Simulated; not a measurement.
# MnO2 (1T sheet): how robust is the cRPA U?, part 2 of 2

Wanted: the sensitivity and cost of U and J for MnO2 (1T sheet).

Constrained RPA on PBEsol, plane waves, PAW.

So far. Step 4 (Changed: accuracy high): On the Mn t2g shell, screening brings the on-site interaction from 17.3 eV down to U = 4.05 eV. Step 5 (Changed: accuracy low): On the Mn t2g shell, screening brings the on-site interaction from 17.3 eV down to U = 4.03 eV.

## Step 7: Changed: strain -1.5%

This step: constrained RPA on PBEsol, plane waves, PAW.

The cell differs from the one that the last finished run ended in (a 2.735 → 2.694 Å, b 2.735 → 2.694 Å).

input.yaml

```yaml
crystal:
  lattice:
    - [0.0, -1.904770473, 1.904770473]
    - [1.904770473, 0.0, -1.904770473]
    - [16.48760825, 16.48760825, 16.48760825]
  atoms:
    - { symbol: Mn, position: [0.0, 0.0, 0.3217853089] }
    - { symbol: O, position: [0.3333333333, 0.6666666667, 0.3567021952] }
    - { symbol: O, position: [0.6666666667, 0.3333333333, 0.2868684227] }
  periodic: [true, true, false]
kpoints:
  mp_grid: { grid: [12, 12, 1] }
hamiltonian:
  xc: pbesol
scf:
  occupations: { method: gaussian, width: 0.08 }
  n_extra_bands: 19
  max_iter: 150
  lower_state_search: "off"
output:
  crpa:
    kmesh: [6, 6, 1]
    target_bands: [v2, c1]
    projections: [{ species: Mn, l: d, shell: 3, orbitals: [dxz, dyz, dxy] }]
  local_orbitals:
    kmesh: [12, 12, 1]
    orbitals: [{ species: Mn, l: d, shell: 3, orbitals: [dxz, dyz, dxy] }]
    window: { bands: [v2, c1] }
    seedname: lo
```

Command:

```console
dft run input.yaml --threads 4 --pin off --max-ram 14745MiB --backend cpu --events-out ev --progress --plain --runs-dir out
```

Numbers of over 12 decimals in the logs are rounded to 6 here.

Output:

```text
[...]
Crystal: 3 atoms, lattice volume = 179.459 Å³
Basis set: ecut = 420 eV, 3569 PW (Γ)
Bands: 33, of which v1, the nominal top of the filled ones, is band 14 counted from 1 (13 counted from 0)
Symmetry: 12 space group operations
[...]
k-points: 19 of 144
[...]
the weakly bound empty levels are not read free of the cell's end (no_gap_told)
[...]
χ-basis size per q: N_G = 626..685
[...]
Site 0, 3D, 3 of 5 d orbitals (Wannier functions 1, 2, 3; wannier90's mr 2, 3, 5):
      screened: U = 4.0869 eV, U' = 3.1947 eV, J = 0.4229 eV
      screened, to within: U = 1.1e-2 eV, U' = 1.1e-2 eV, J = 9.4e-4 eV
      bare: V = 17.2321 eV, V' = 15.9682 eV, J = 0.5828 eV
[...]
[key lines of the parts left out:]
SCF converged after 7 iterations
Free energy (F): -4989.343962 eV
Fermi energy:    -6.924317 eV
```

Wall time 50 s (4 threads of Arm Neoverse V1, shared host); peak memory 1.3 GiB; 3.1 min of CPU time.

Numbers from this step:

```yaml
u: 4.087 eV
u_prime_inter_orbital: 3.195 eV
j: 0.4229 eV
bare_v: 17.23 eV
bare_j: 0.5828 eV
stated_bound_on_u: 0.01014 eV
u_over_bare_v: 0.2372
electrons_in_the_window: 3.000
head_of_the_constrained_inverse_dielectric_matrix: 0.6709
least_eigenvalue_of_the_projection_s_overlap: 0.5885
target_functions: 3
bands_in_the_sums: 30
r_m_s_miss_of_the_model_bands: 0.004380 eV
width_of_the_target_bands: 1.855 eV
weight_of_the_projected_orbitals_in_the_window: 0.7786
```

On the Mn t2g shell, screening brings the on-site interaction from 17.2 eV down to U = 4.09 eV.

## Step 8: Changed: potentials

input.yaml, the sections that differ from step 7:

```yaml
crystal:
  lattice:
    - [0.0, -1.93377713, 1.93377713]
    - [1.93377713, 0.0, -1.93377713]
    - [16.48760825, 16.48760825, 16.48760825]
  atoms:
    - { symbol: Mn, position: [0.0, 0.0, 0.3217853089] }
    - { symbol: O, position: [0.3333333333, 0.6666666667, 0.3567021952] }
    - { symbol: O, position: [0.6666666667, 0.3333333333, 0.2868684227] }
  periodic: [true, true, false]
hamiltonian:
  xc: pbesol
  pseudopotentials: { kind: paw, source: dft }
output:
  crpa:
    kmesh: [6, 6, 1]
    target_bands: [v2, c1]
    projections: [{ species: Mn, l: d, shell: 3, orbitals: [dxz, dyz, dxy] }]
# kpoints, scf: as in step 7
```

Output:

```text
[...]
Crystal: 3 atoms, lattice volume = 184.966 Å³
Basis set: ecut = 930 eV, 11903 PW (Γ)
Bands: 33, of which v1, the nominal top of the filled ones, is band 14 counted from 1 (13 counted from 0)
Symmetry: 12 space group operations
[...]
k-points: 19 of 144
[...]
the weakly bound empty levels are not read free of the cell's end (no_gap_told)
[...]
χ-basis size per q: N_G = 646..709
[...]
Site 0, 3D, 3 of 5 d orbitals (Wannier functions 1, 2, 3; wannier90's mr 2, 3, 5):
      screened: U = 4.0422 eV, U' = 3.1472 eV, J = 0.4254 eV
      screened, to within: U = 1.6e-2 eV, U' = 1.6e-2 eV, J = 1.4e-3 eV
      bare: V = 17.3447 eV, V' = 16.0731 eV, J = 0.5902 eV
[...]
[key lines of the parts left out:]
SCF converged after 9 iterations
Free energy (F): -4989.421537 eV
Fermi energy:    -7.006537 eV
```

Run time: 2.2 min. Hardware: 4 threads; peak memory 2.9 GiB; 8.2 min of CPU time.

Numbers from this step:

* U: 4.042 eV
* U prime (inter-orbital): 3.147 eV
* J: 0.4254 eV
* bare V: 17.34 eV
* bare J: 0.5902 eV
* stated bound on U: 0.01583 eV
* U over bare V: 0.2331
* electrons in the window: 3.000
* head of the constrained inverse dielectric matrix: 0.6682
* least eigenvalue of the projection's overlap: 0.6164
* target functions: 3
* bands in the sums: 30
* width of the target bands: 1.793 eV
* weight of the projected orbitals in the window: 0.7991

On the Mn t2g shell, screening brings the on-site interaction from 17.3 eV down to U = 4.04 eV.

## Step 9: Side by side

Times are wall times on 4 threads of Arm Neoverse V1, shared host, good to a factor of about two.

```
          run  bare V (eV)  U (eV)  J (eV)  bound on U (eV)  width (eV)     time
target window        17.34   4.046   0.427           0.0099        1.79     51 s
   9×9×1 mesh        17.27   4.044   0.425           0.0071        1.79  2.7 min
accuracy high        17.34   4.047   0.427           0.0009        1.79     68 s
 accuracy low        17.34   4.032   0.426           0.0695        1.79     38 s
 strain -1.5%        17.23   4.087   0.423           0.0101        1.86     50 s
   potentials        17.34   4.042   0.425           0.0158        1.79  2.2 min
```

## Step 10: Results

```yaml
target_window: U 4.05 eV, J 0.43 eV
9x9x1_mesh: U 4.04 eV, J 0.42 eV
accuracy_high: U 4.05 eV, J 0.43 eV
accuracy_low: U 4.03 eV, J 0.43 eV
strain_minus_1p5: U 4.09 eV, J 0.42 eV
potentials: U 4.04 eV, J 0.43 eV
```

What this shows: 9×9×1 mesh moves U by −0.001 eV (within the solver's bounds, for the mean over orbitals) at 3.2 times the time. Accuracy high moves U by +0.001 eV (within the solver's bounds, for the mean over orbitals). Accuracy low moves U by −0.01 eV (within the solver's bounds, for the mean over orbitals). Strain -1.5% moves U by +0.04 eV. Potentials moves U by −0.003 eV (within the solver's bounds, for the mean over orbitals) at 2.5 times the time. The printed bound covers the solver alone, not the mesh. The parent state is non-magnetic and the interaction static (zero frequency); U depends on the window and the orbitals, so it belongs to this model alone.

[Paths, hosts, dates, memory and timing lines, banners, echoed tables and standing remarks are left out of the program output.]

[Logs are printed without paths, hosts, clocks, repeated set-up lines and the standing remarks that a program may print on its own settings, such as how far it seeks lower states.]

[Runs of the session that timed out or met a known fault of the program may be left out.]

[Hosts, paths, dates, database ids (printed as entryN), source tags and the programs' standing remarks are cut or masked in the printed files.]
